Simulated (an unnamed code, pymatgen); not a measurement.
# NaCuS₂: how the pattern answers vacancies on the Na site 3

Space group R-3m (no. 166), a = 3.4802 Å, c = 19.6522 Å.

```
site  atom    x    y       z
  3a    Cu    0    0       0
  6c     S  1/3  2/3  0.9358
  3b    Na  2/3  1/3     5/6
```

The structure is made up (other elements in a known structure type) and was relaxed with DFT (PBEsol) in that symmetry; it need not be stable.

Calculated pattern (pymatgen): kinematic powder X-ray diffraction, neutral independent atoms without anomalous dispersion, Lorentz-polarisation factor of an unpolarised beam without monochromator, isotropic B of 1.43 Å² (Cu), 1.92 Å² (S) and 1.94 Å² (Na). In this Laue class inequivalent planes fall at the same angle; a line is named by one strong member, which may differ between radiations.

Radiation: Co Kα1 X-rays, λ = 1.78896 Å; lines of intensity 0.1 or more. Sites are counted in the order of the table. The series: vacancies on the Na site 3. At x = 0.2 the mixed sites hold 0.8 Na (multiplicity 3), and the other members scale with x.

The cell is held, so positions stay and only intensities move (strongest line of each pattern = 100).

```
2θ (°)     hkl  x = 0   0.02    0.1    0.2
 15.70     003   81.8   83.5   90.7  100.0
 31.70     006    5.5    5.4    5.1    4.6
 34.95     101    9.5    9.8   11.1   12.9
 36.17     012    5.4    5.3    4.7    4.0
 40.75     104  100.0  100.0  100.0   99.7
 43.92     015    0.3    0.3    0.5    0.8
 51.62     107   17.5   17.8   19.0   20.5
 56.04     018   25.5   25.5   25.4   25.2
 61.87     110   25.8   25.9   25.9   25.9
 64.26     113    8.8    9.0    9.7   10.7
 65.83  1 0 10    4.4    4.4    4.2    4.1
 66.21  0 0 12    2.9    2.9    2.8    2.8
 71.19  0 1 11    7.4    7.5    7.9    8.5
 71.19     116    2.9    2.9    2.7    2.5
 73.07     021    0.9    1.0    1.1    1.3
 73.81     202    0.7    0.6    0.6    0.5
 76.76     024   10.8   10.8   10.8   10.8
 78.94     205   <0.1   <0.1    0.1    0.1
 84.70     027    3.2    3.3    3.5    3.8
 86.11  0 0 15    1.4    1.4    1.4    1.6
 88.27     208    5.3    5.3    5.2    5.2
 89.33  0 1 14    3.1    3.1    3.0    3.0
```

Among lines that reach an intensity of 2 and stay in both lists, at x = 0.2 101 rises most in proportion (9.5 to 12.9) and 012 falls most (5.4 to 4.0). Each list is scaled to its own strongest line, so a change of that line moves all others; ratios of lines are what counts.

The same ends with neutrons of λ = 1.594 Å (no thermal factor), 2θ from 5° to 90°, the lines of either list (24 at most); a dash means under 0.1:

```csv
2θ (°),hkl,x = 0,0.2
13.98,003,28.7,39.3
28.17,006,9.9,8.7
31.04,101,5.7,9.2
32.12,012,15.7,13.1
36.15,104,100.0,100.0
38.93,015,0.2,0.9
45.66,107,17.0,22.0
49.49,018,45.6,45.1
54.52,110,53.0,53.2
56.58,113,12.8,17.5
57.91,1 0 10,14.3,13.3
58.24,0 0 12,8.0,7.7
62.48,0 1 11,13.7,17.3
62.48,116,14.8,13.0
64.07,021,1.6,2.7
64.70,202,4.8,4.0
67.17,024,35.9,35.9
69.00,205,-,0.4
71.70,119,0.2,-
72.29,1 0 13,0.3,0.1
73.78,027,8.2,10.6
74.94,0 0 15,3.6,4.5
76.70,208,24.1,23.8
77.56,0 1 14,16.0,15.4
```

Wall times in the study that this comes from, which may hold more runs than are used here (NaCuS2), all on 4 threads of Arm Neoverse V2, shared host:

| program | run | level | atoms | k-mesh | cutoff | runs | wall time |
| --- | --- | --- | --- | --- | --- | --- | --- |
| pymatgen | X-ray powder pattern | – | – | – | – | 4 | 0.93 to 0.96 s each |
| pymatgen | neutron powder pattern | – | – | – | – | 2 | 0.93 to 0.95 s each |
| unnamed code | cell relaxation | PBEsol, spin-polarised | 4 | 9×9×9 | 420 eV | 1 | 27 s |

[Logs are printed without paths, hosts, clocks, repeated set-up lines and the standing remarks that a program may print on its own settings, such as how far it seeks lower states.]

[A formula made up here can match a known compound.]
